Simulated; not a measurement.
## Scatterers in a B chain started as a zigzag

Which defect blocks the current most, and in which spin?

Method: DFT LDA, plane waves, PAW; relaxation of a chain's period, in the first sound run; inputs show where later runs differ.

## 1. The structure

The cell holds 2 atoms: 2 B. Its edges and angles: a = 9.000 Å, b = 7.500 Å, c = 2.818 Å, α = 90.0°, β = 90.0°, γ = 90.0°. Vacuum lies along a and b. The structure's axis is c.

## 2. Relaxation of atoms and period

Band widths follow the bond lengths, so the chain is relaxed first. The atoms and the third cell vector are free; the box across stays fixed as vacuum. Moments are seeded so that a magnetic state can form if it lies lower. A Fermi-Dirac smearing is set since the result may be a metal. The pressure printed is a third of the stress's trace over the whole box, vacuum included; only the stress along the axis is relaxed.

Contents of input.yaml:

```yaml
crystal:
  lattice:
    - [9.0, 0.0, 0.0]
    - [0.0, 7.5, 0.0]
    - [0.0, 0.0, 2.8183687164]
  atoms:
    - { symbol: B, position: [0.458373521, 0.5, 0.0], spin: 0.3 }
    - { symbol: B, position: [0.541626479, 0.5, 0.5], spin: 0.3 }
magnetization:
  spin_polarized: true
kpoints:
  mp_grid: { grid: [1, 1, 29] }
scf:
  occupations: { method: fermi_dirac, width: 0.05 }
hamiltonian:
  xc: lda
relax:
  cell: { fix: [a, b, alpha, beta, gamma] }
  max_steps: 60
```

Run with:

```bash
> dft run input.yaml --threads 4 --pin off --max-ram 8192MiB --backend cpu --events-out ev --progress --plain --runs-dir out
```

Numbers of over 12 decimals in the logs are rounded to 6 here.

What it wrote:

```text
Engine: dft, x86_64-unknown-linux-gnu
Pseudopotentials: kind: paw
Pseudopotential: B, paw, valence charge 3, recommended cutoff 420 eV (normal), B.paw
Functional definition: SPW92
  exchange = slater_x
  correlation = pw_c
Crystal: 2 atoms, lattice volume = 190.240 Å³
Basis set: ecut = 420 eV, 3743 PW (Γ)
Bands: 8, of which v1, the nominal top of the filled ones, is band 3 counted from 1 (2 counted from 0)
Symmetry: 8 space group operations
Space group: Pmma (ITA 51), of the structure as read, at distance tolerance 5.8e-5 Å
Magnetic group: BNS 51.289 (UNI 387), of the structure as read, at distance tolerance 5.8e-5 Å
k-points: 15 of 29
Non-local potential: B, projectors of the file, l = 0: 2, l = 1: 2, l = 2: 1
PAW form: soft (Blöchl's): semilocal exchange-correlation on the pseudo side does not see the compensation charge
PAW frozen core: B, regenerated for the run's functional, and the local potential with it (the file was generated under x = pbe(κ = 0.804, μ = 0.219515), c = pbe(β = 0.066725))
PAW one-centre angular grid: B, 110 points (default); XC on 64 Gauss nodes
Initial density: superposition of atomic densities (neutral atoms: chi_scale 0, normalization atom)
Starting moments: Σ|m| = 0.6 μB on 2 of 2 sites
Initial wavefunctions: pseudopotential atomic-orbital guess
Functional: x = slater, c = lda
SCF iter   1: F=—  HF=-295.781110 eV  |F-HF|=—  |Δ(HF+E_count)|=         —  Δρ=2.43e-2 (↑2.02e-2 ↓2.43e-2)  dr2=4.67e0  dr2_m=2.12e-2  M=0.219 μB ∫|m|=0.219 μB  β_m=0.30  ethr=3.10e-3  ⟨swp⟩=5.9  Hψ=1991  notcnv=0
preconditioner: auto → LDOS  [metal: Δε(μ)=0.030 eV  Ē_g=10.312 eV  σ=0.050 eV  W_gap=0.15  n_scr=10 (ndim 8)  ℏωp=6.6 eV  f_vac=0.624  D(μ)=1.25/eV (n_scr^D=8)]
spin=Collinear: LDOS preconditioning applied to the charge; magnetization (m = ρ↑ − ρ↓) channel mixes plain (no charge-response kernel on spin).
SCF iter   2: F=—  HF=-294.581335 eV  |F-HF|=—  |Δ(HF+E_count)|=    1.20e0  Δρ=1.51e-2 (↑1.17e-2 ↓1.51e-2)  dr2=1.80e0  dr2_m=1.29e-2  M=0.181 μB ∫|m|=0.181 μB  β_m=0.30  ethr=3.10e-3  ⟨swp⟩=2.6  Hψ=723  notcnv=0  defer=12
SCF iter   3: F=—  HF=-293.924549 eV  |F-HF|=—  |Δ(HF+E_count)|=   6.57e-1  Δρ=5.53e-3 (↑5.25e-3 ↓5.53e-3)  dr2=1.58e-1  dr2_m=2.70e-3  M=0.223 μB ∫|m|=0.223 μB  β_m=0.30  ethr=3.10e-3  ⟨swp⟩=3.3  Hψ=615  notcnv=0  defer=12
SCF iter   4: F=—  HF=-293.996963 eV  |F-HF|=—  |Δ(HF+E_count)|=   7.24e-2  Δρ=6.04e-3 (↑5.12e-3 ↓6.04e-3)  dr2=3.31e-1  dr2_m=2.44e-3  M=0.177 μB ∫|m|=0.177 μB  β_m=0.30  ethr=2.63e-3  ⟨swp⟩=2.4  Hψ=605  notcnv=0  defer=12
SCF iter   5: F=—  HF=-293.936917 eV  |F-HF|=—  |Δ(HF+E_count)|=   6.00e-2  Δρ=4.33e-3 (↑4.33e-3 ↓4.16e-3)  dr2=1.30e-1  dr2_m=1.85e-3  M=0.143 μB ∫|m|=0.144 μB  β_m=0.30  ethr=2.63e-3  ⟨swp⟩=2.4  Hψ=481  notcnv=0  defer=12
SCF iter   6: F=—  HF=-293.903884 eV  |F-HF|=—  |Δ(HF+E_count)|=   3.30e-2  Δρ=1.00e-3 (↑3.72e-4 ↓1.00e-3)  dr2=9.45e-4  dr2_m=6.00e-4  M=0.179 μB ∫|m|=0.179 μB  β_m=1.00  ethr=2.16e-3  ⟨swp⟩=2.4  Hψ=492  notcnv=0  defer=12
SCF iter   7: F=—  HF=-293.906630 eV  |F-HF|=—  |Δ(HF+E_count)|=   2.75e-3  Δρ=8.76e-4 (↑8.76e-4 ↓8.12e-4)  dr2=5.23e-3  dr2_m=9.40e-5  M=0.151 μB ∫|m|=0.151 μB  β_m=0.30  ethr=1.58e-5  ⟨swp⟩=2.3  Hψ=474  notcnv=0  defer=12
SCF iter   8: F=—  HF=-293.905453 eV  |F-HF|=—  |Δ(HF+E_count)|=   1.18e-3  Δρ=2.16e-4 (↑2.16e-4 ↓1.42e-4)  dr2=5.78e-5  dr2_m=4.26e-5  M=0.154 μB ∫|m|=0.154 μB  β_m=1.00  ethr=1.58e-5  ⟨swp⟩=2.0  Hψ=436  notcnv=0  defer=12
SCF iter   9: F=—  HF=-293.905563 eV  |F-HF|=—  |Δ(HF+E_count)|=   1.10e-4  Δρ=9.19e-5 (↑9.19e-5 ↓8.52e-5)  dr2=5.64e-6  dr2_m=1.29e-5  M=0.145 μB ∫|m|=0.145 μB  β_m=0.30  ethr=9.63e-7  ⟨swp⟩=1.9  Hψ=305  notcnv=0  defer=12
SCF iter  10: F=—  HF=-293.905581 eV  |F-HF|=—  |Δ(HF+E_count)|=   1.81e-5  Δρ=8.30e-5 (↑7.58e-5 ↓8.30e-5)  dr2=2.80e-6  dr2_m=1.01e-5  M=0.143 μB ∫|m|=0.143 μB  β_m=0.30  ethr=9.40e-8  ⟨swp⟩=2.1  Hψ=320  notcnv=0  defer=12
Mixer restart at iter 10: flushing history
spin-set hold released at iteration 10 (site moments contracting): the magnetisation degrees of freedom join the quasi-Newton model from the next iteration; the mixer history was flushed
SCF iter  11: F=—  HF=-293.905593 eV  |F-HF|=—  |Δ(HF+E_count)|=   1.12e-5  Δρ=7.31e-5 (↑7.03e-5 ↓7.31e-5)  dr2=1.12e-6  dr2_m=8.64e-6  M=0.141 μB ∫|m|=0.142 μB  β_m=0.58  ethr=4.66e-8  ⟨swp⟩=1.4  Hψ=248  notcnv=0  defer=12
SCF iter  12: F=—  HF=-293.905622 eV  |F-HF|=—  |Δ(HF+E_count)|=   2.92e-5  Δρ=5.92e-5 (↑5.92e-5 ↓5.20e-5)  dr2=4.32e-7  dr2_m=5.33e-6  M=0.134 μB ∫|m|=0.134 μB  β_m=0.82  ethr=1.87e-8  ⟨swp⟩=2.5  Hψ=345  notcnv=0  defer=12
SCF iter  13: F=—  HF=-293.905634 eV  |F-HF|=—  |Δ(HF+E_count)|=   1.23e-5  Δρ=5.35e-5 (↑5.35e-5 ↓4.85e-5)  dr2=1.31e-7  dr2_m=4.52e-6  M=0.129 μB ∫|m|=0.129 μB  β_m=0.21  ethr=7.20e-9  ⟨swp⟩=2.8  Hψ=354  notcnv=0  defer=12
SCF iter  14: F=—  HF=-293.905643 eV  |F-HF|=—  |Δ(HF+E_count)|=   8.57e-6  Δρ=5.00e-5 (↑5.00e-5 ↓4.61e-5)  dr2=9.02e-8  dr2_m=4.03e-6  M=0.125 μB ∫|m|=0.125 μB  β_m=0.10  ethr=1.67e-9  ⟨swp⟩=5.0  Hψ=689  notcnv=0
SCF iter  15: F=—  HF=-293.905655 eV  |F-HF|=—  |Δ(HF+E_count)|=   1.26e-5  Δρ=4.44e-5 (↑4.44e-5 ↓4.15e-5)  dr2=9.27e-8  dr2_m=3.21e-6  M=0.119 μB ∫|m|=0.119 μB  β_m=0.25  ethr=1.50e-9  ⟨swp⟩=5.0  Hψ=712  notcnv=0
SCF iter  16: F=—  HF=-293.905693 eV  |F-HF|=—  |Δ(HF+E_count)|=   3.81e-5  Δρ=3.36e-5 (↑2.91e-5 ↓3.36e-5)  dr2=1.17e-7  dr2_m=1.70e-6  M=0.096 μB ∫|m|=0.096 μB  β_m=0.30  ethr=1.50e-9  ⟨swp⟩=6.1  Hψ=788  notcnv=0
SCF iter  17: F=—  HF=-293.905735 eV  |F-HF|=—  |Δ(HF+E_count)|=   4.16e-5  Δρ=3.63e-5 (↑1.42e-5 ↓3.63e-5)  dr2=2.45e-6  dr2_m=7.13e-7  M=0.061 μB ∫|m|=0.061 μB  β_m=0.35  ethr=1.50e-9  ⟨swp⟩=4.2  Hψ=502  notcnv=0  defer=12
SCF iter  18: F=—  HF=-293.905748 eV  |F-HF|=—  |Δ(HF+E_count)|=   1.25e-5  Δρ=3.86e-5 (↑1.65e-5 ↓3.86e-5)  dr2=4.65e-6  dr2_m=4.72e-7  M=0.047 μB ∫|m|=0.047 μB  β_m=0.36  ethr=1.50e-9  ⟨swp⟩=3.8  Hψ=458  notcnv=0  defer=12
SCF iter  19: F=-293.905747 eV  HF=-293.905753 eV  |F-HF|=5.85e-6  |Δ(HF+E_count)|=   5.66e-6  Δρ=4.90e-5 (↑3.25e-5 ↓4.90e-5)  dr2=1.00e-5  dr2_m=3.53e-7  M=0.041 μB ∫|m|=0.041 μB  β_m=0.22  ethr=1.50e-9  ⟨swp⟩=3.2  Hψ=410  notcnv=0  defer=12
SCF iter  20: F=-293.905748 eV  HF=-293.905755 eV  |F-HF|=7.01e-6  |Δ(HF+E_count)|=   2.12e-6  Δρ=5.11e-5 (↑3.63e-5 ↓5.11e-5)  dr2=1.18e-5  dr2_m=3.17e-7  M=0.039 μB ∫|m|=0.039 μB  β_m=0.06  ethr=1.50e-9  ⟨swp⟩=2.9  Hψ=365  notcnv=0  defer=12
[...]
iter 8 did not close the SCF: its close was put off for a magnetic moment that had not settled (scf_convergence_deferred on its scf_iter line)
SCF iter   8: F=-295.319905 eV  HF=-295.319905 eV  |F-HF|=7.88e-11  |Δ(HF+E_count)|=   1.75e-9  Δρ=2.00e-7 (↑2.00e-7 ↓1.91e-7)  dr2=3.48e-11  dr2_m=6.33e-11  M=-0.000 μB ∫|m|=0.000 μB  β_m=0.98  ethr=3.58e-12  ⟨swp⟩=1.0  Hψ=701  notcnv=0
SCF iter   9: F=-295.319905 eV  HF=-295.319905 eV  |F-HF|=3.52e-12  |Δ(HF+E_count)|=  1.48e-10  Δρ=4.40e-8 (↑3.46e-8 ↓4.40e-8)  dr2=1.25e-12  dr2_m=2.65e-12  M=-0.000 μB ∫|m|=0.000 μB  ethr=1.00e-12  ⟨swp⟩=1.0  Hψ=676  notcnv=0
the starting moments were not kept: the SCF closed with an absolute magnetisation of 3.1e-6 μB, where they sum to 0.6 μB in size (2 sites). That is at most 0.1 of that sum. Measured as dr2_m measures the in/out step, that magnetisation stands 1.3e-12 eV from none, at or under the dr2_threshold of 2.0e-7 eV: it is no larger than a step whose dr2_m would equal this threshold.
SCF 3 converged in 9 iterations: F = -295.319905 eV  dr2 = 1.25e-12
  greatest PAW one-centre occupation: 0.617 electrons in one spin orbital (limit 2), on the B atom at site 1 (counted from 0), in its partial waves of l = 0
relax step   3: F+E_penalty+E_count = -295.31990493 eV  Δ(F+E_penalty+E_count) = -6.417e-1 eV  max|allowed force component| = 5.101e-1 eV/Å  Δτ_max = 0.1975 Å  P = +1.454 GPa  Ω = 199.880 Å³  energy of the carried Pulay correction = -1.295e-3 eV  fix = [a, b, alpha, beta, gamma]  reactions: a -0.059, b +0.038 GPa  (9 SCF iters, dr2 threshold 2.00e-7 eV, accepted)
[...]
relax step   4: F+E_penalty+E_count = -295.46433916 eV  Δ(F+E_penalty+E_count) = -1.444e-1 eV  max|allowed force component| = 6.441e-2 eV/Å  Δτ_max = 0.0668 Å  P = -0.261 GPa  Ω = 209.228 Å³  energy of the carried Pulay correction = -2.490e-3 eV  fix = [a, b, alpha, beta, gamma]  reactions: a -0.007, b +0.034 GPa  (9 SCF iters, dr2 threshold 2.00e-7 eV, accepted)
[...]
relax step   5: F+E_penalty+E_count = -295.46876113 eV  Δ(F+E_penalty+E_count) = -4.422e-3 eV  max|allowed force component| = 8.804e-3 eV/Å  Δτ_max = 0.0052 Å  P = +0.021 GPa  Ω = 207.657 Å³  energy of the carried Pulay correction = -2.293e-3 eV  fix = [a, b, alpha, beta, gamma]  reactions: a -0.005, b +0.035 GPa  (7 SCF iters, dr2 threshold 2.00e-7 eV, accepted)
[...]
relax step   6: F+E_penalty+E_count = -295.47320035 eV  Δ(F+E_penalty+E_count) = -4.439e-3 eV  max|allowed force component| = 8.782e-3 eV/Å  Δτ_max = 0.0000 Å  P = +0.046 GPa  Ω = 207.657 Å³  fix = [a, b, alpha, beta, gamma]  reactions: a +0.008, b +0.046 GPa  stress off target by 8.37e-2 GPa on what of the cell is left free  SCF on the basis re-selected at this cell (its energy is not comparable with the rows above)  (5 SCF iters)
[...]
relax step   7: F+E_penalty+E_count = -295.47322694 eV  Δ(F+E_penalty+E_count) = -2.659e-5 eV  max|allowed force component| = 5.906e-4 eV/Å  Δτ_max = 0.0008 Å  P = +0.019 GPa  Ω = 207.804 Å³  energy of the carried Pulay correction = -2.105e-5 eV  fix = [a, b, alpha, beta, gamma]  reactions: a +0.008, b +0.046 GPa  (7 SCF iters, dr2 threshold 1.75e-8 eV, accepted)
iter 1 solved again at ethr=1.21e-7 eV; its pass at ethr=3.10e-3 eV (dr2=7.24e-6 eV) is discarded
SCF iter   1: F=—  HF=-295.473248 eV  |F-HF|=—  |Δ(HF+E_count)|=         —  Δρ=5.71e-7 (↑5.71e-7 ↓5.71e-7)  dr2=2.17e-10  dr2_m=8.54e-14  M=-0.000 μB ∫|m|=0.000 μB  β_m=0.30  ethr=1.21e-7  ⟨swp⟩=3.3  Hψ=2612  notcnv=0
eigensolver tolerance schedule: the retry pair's looser diagonalisation over-reported the residual by 33293.22 of it (diagonalisation noise at an unbounded share of the residual, at the tolerance the schedule requests for it); recorded, not acted on — ethr = c·dr2/N_el stays at c = 1.0e-1
preconditioner: auto → none  [insulator: Δε(μ)=0.264 eV  Ē_g=9.430 eV  σ=0.050 eV  W_gap=0.72  n_scr=10 (ndim 8)  ℏωp=6.3 eV  f_vac=0.692  D(μ)=1.15/eV (n_scr^D=4)  ε∞_Penn≈1.4]
SCF iter   2: F=—  HF=-295.473245 eV  |F-HF|=—  |Δ(HF+E_count)|=   2.79e-6  Δρ=3.96e-7 (↑3.96e-7 ↓3.96e-7)  dr2=9.86e-11  dr2_m=6.68e-14  M=-0.000 μB ∫|m|=0.000 μB  β_m=0.49  ethr=3.62e-12  ⟨swp⟩=3.4  Hψ=444  notcnv=0
SCF iter   3: F=-295.473246 eV  HF=-295.473246 eV  |F-HF|=7.33e-8  |Δ(HF+E_count)|=   3.95e-7  Δρ=1.43e-7 (↑1.43e-7 ↓1.43e-7)  dr2=1.11e-11  dr2_m=2.28e-14  M=-0.000 μB ∫|m|=0.000 μB  ethr=1.00e-12  ⟨swp⟩=4.3  Hψ=951  notcnv=0
the starting moments were not kept: the SCF closed with an absolute magnetisation of 3.0e-7 μB, where they sum to 0.6 μB in size (2 sites). That is at most 0.1 of that sum. Measured as dr2_m measures the in/out step, that magnetisation stands 1.1e-14 eV from none, at or under the dr2_threshold of 2.0e-11 eV: it is no larger than a step whose dr2_m would equal this threshold.
SCF 8 converged in 3 iterations: F = -295.473246 eV  dr2 = 1.11e-11
relax step   8: F+E_penalty+E_count = -295.47324578 eV  Δ(F+E_penalty+E_count) = -1.884e-5 eV  max|allowed force component| = 5.904e-4 eV/Å  Δτ_max = 0.0000 Å  P = +0.019 GPa  Ω = 207.804 Å³  fix = [a, b, alpha, beta, gamma]  reactions: a +0.008, b +0.046 GPa  stress off target by 3.79e-3 GPa on what of the cell is left free  SCF on the basis re-selected at this cell (its energy is not comparable with the rows above)  (3 SCF iters)
basis re-selected at this cell: Δ(F+E_penalty+E_count) = -1.884e-5 eV, ΔP = +0.000 GPa vs the last step (what re-selecting the basis moved, of the pressure what is left beyond the Pulay correction that the steps carried, after the strain that the cell walked since its last selection, with what the two solves' SCF thresholds leave and, on support functions, any second-order correction that the steps lacked; it is no m [...]
SCF converged after 3 iterations
Magnetization: -0.0000 μB (3.0000 up, 3.0000 down)
Absolute magnetization: 0.0000 μB (∫|ρ↑−ρ↓|, with the PAW one-centre terms)
Spin contamination: 0.0000 ħ² per cell (⟨S²⟩ above its minimum at these occupations)
Per-site moments (μB) at R_I (Å): [(-3.258317244804474e-8, 0.634956), (-3.258317244194684e-8, 0.634956)]
Free energy (F): -295.473246 eV
Harris-Foulkes:  -295.473246 eV  (|F-HF|=7.33e-8)
Internal energy: -295.464098 eV  (E = F + TS)
E sigma→0 (E₀):  -295.468672 eV
Entropy (-TS):   -0.009148 eV (-4.574 meV/atom)
Fermi energy:    -4.987758 eV
--- Per-component energies (eV) ---
  E_band       = -52.881480
  E_kinetic    = 88.154448
  E_local      = -409.640261  (includes V_loc(G=0)·N_el)
  E_nonlocal   = 28.319204
  E_hartree    = 157.852200
  E_xc         = -58.537437
  E_vxc        = -68.993385  (∫ρ·V_xc dr)
  E_paw        = -145.342332  (= ΣΔE_a)
  E_vpaw       = -6.425864  (= ΣTr[D̂ρ^β])
  E_aug_tail   = -0.000007  (compensation charges beyond the density's cutoff)
  E_ewald      = 43.638418
  E_core_change = 0.091669  (= ΣΔE_core)
  E_smearing   = -0.009148  (= −TS)
  E_closure    = -0.000000  (closes the sum)
  Σ components = -295.473246   (vs F -295.473246, Δ=0.00e0)
--- Forces (eV/Å), atoms counted from 1 ---
  atom   1  B      0.00059038     0.00000000     0.00000000
  atom   2  B     -0.00059038     0.00000000     0.00000000
  max |Σ_I F_I| component: 1.08e-19 eV/Å
--- Stress (GPa, compression-positive) ---
        0.007862       0.000000       0.000000
        0.000000       0.046123       0.000000
        0.000000       0.000000       0.003795
  P = ⅓ Tr σ = 0.0193 GPa (0.193 kbar)
--- Relaxed structure (6 steps of the walk, 6 accepted, 2 SCFs on fresh bases) ---
  F+E_penalty+E_count = -295.47324578 eV   max|allowed force component| = 5.904e-4 eV/Å   (the final SCF, on the basis selected at the relaxed cell)
  cell:  # Å, volume = 207.8037 Å³
    - [9.0, 0.0, 0.0]
    - [0.0, 7.5, 0.0]
    - [0.0, 0.0, 3.078573]
  atoms:
    - { symbol: B, position: [0.499994, 0.5, 0.0] }
    - { symbol: B, position: [0.500006, 0.5, 0.5] }
```

Elapsed: 10 s, on 4 threads of Intel Xeon Platinum 8259CL at 2.50GHz (Skylake/Cascade Lake), shared host; peak memory 0.46 GiB.

Step by step:

```
step  energy less that of the first step (eV)  largest force component (eV/Å)  pressure (GPa)  volume (Å³)
   1                                   0.0000                          3.0784           -0.45       190.24
   2                                  -0.7724                          3.0099           -0.22       199.44
   3                                  -1.4141                          0.5101            1.45       199.88
   4                                  -1.5586                          0.0644           -0.26       209.23
   5                                  -1.5630                          0.0088            0.02       207.66
  6*                                  -1.5674                          0.0088            0.05       207.66
   7                                  -1.5675                          0.0006            0.02       207.80
  8*                                  -1.5675                          0.0006            0.02       207.80
```

Relaxation steps marked * repeat the geometry before them on a plane-wave basis chosen anew for their cell, so energy and pressure can jump there.

The run keeps the 8 symmetry operations that it works with, so distortions that break them were not tested.

```
cell as run  before  after  change
      c (Å)   2.818  3.079  +9.2 %
```

The atoms that moved most (Å, along periodic axes as changes of fractional coordinates times the final cell, across vacuum about the mean position):

```
atom      dx     dy     dz  length
  B1   0.375  0.000  0.000   0.375
  B2  -0.375  0.000  0.000   0.375
```

Final coordinates:

```
B
1.0
     9.00000    0.00000    0.00000
     0.00000    7.50000    0.00000
     0.00000    0.00000    3.07857
B
2
Cartesian
  4.4999 3.7500 0.0000
  4.5001 3.7500 1.5393
```

Numbers from this step:

* energy at zero smearing: -295.4687 eV
* cell length along the wire: 3.079 Å

The cell's length comes to 3.079 Å with no moment. The two atoms stand evenly on a line, so the true period is half of it.

(Part 1 of 3 ends here.)

[Logs are printed without paths, hosts, clocks, repeated set-up lines and the standing remarks that a program may print on its own settings, such as how far it seeks lower states.]

[Hosts, paths, dates, database ids (printed as entryN), source tags and the programs' standing remarks are cut or masked in the printed files.]
